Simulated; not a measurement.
```json
{"subject": "The 1T-PdTe2 bilayer (AA) under a gate", "lattice_ang": [[4.0021, -0.0, -0.0], [-2.001, 3.4659, -0.0], [0.0, 0.0, 46.3302]], "atoms": [["Te", 0.6667, 0.3333, 0.4144], ["Pd", 0.0, 1.0, 0.4449], ["Te", 0.3333, 0.6667, 0.4744], ["Te", 0.6667, 0.3333, 0.5256], ["Pd", 1.0, 0.0, 0.5551], ["Te", 0.3333, 0.6667, 0.5856]], "method": "plane-wave DFT, PBE-D3(BJ), built-in PAW (and 1 further level or step)", "program": "unnamed code", "settings_of_one_run": "cutoff 420 eV, 42×42×1 k-mesh, Fermi-Dirac occupations, smearing width 0.02585 eV, 2 layers, stack 1T-PdTe2 bilayer (AA), gates one, above, added electrons 0, PAW set soft 2, distance from the layer to a gate 5 Å", "cost": "12 runs, 2 h in all on 4 threads of Arm Neoverse N1, shared host (the runs of this entry)", "notes": "The program’s warnings: xc potential rough in thin density. The main runs have no spin polarisation; a magnetic state could lie lower and would change these results. Spin-orbit coupling is left out, which matters for the bands of elements this heavy.", "results": {"gap_with_uncharged_gates": "none", "gate_voltage_at_10x1e13_holes_per_cm2": "-6.86 V", "gate_voltage_at_10x1e13_electrons_per_cm2": "+6.39 V", "total_capacitance_near_8x1e13_holes_per_cm2": "2.30 µF/cm²"}}
```

[Logs are printed without paths, hosts, clocks, repeated set-up lines and the standing remarks that a program may print on its own settings, such as how far it seeks lower states.]

[Hosts, paths, dates, database ids (printed as entryN), source tags and the programs' standing remarks are cut or masked in the printed files.]

[Maps of the electrostatic potential energy from the program leave out the sawtooth potential of an applied field or a dipole correction, so their vacuum need not be flat; planar profiles and work functions include it.]
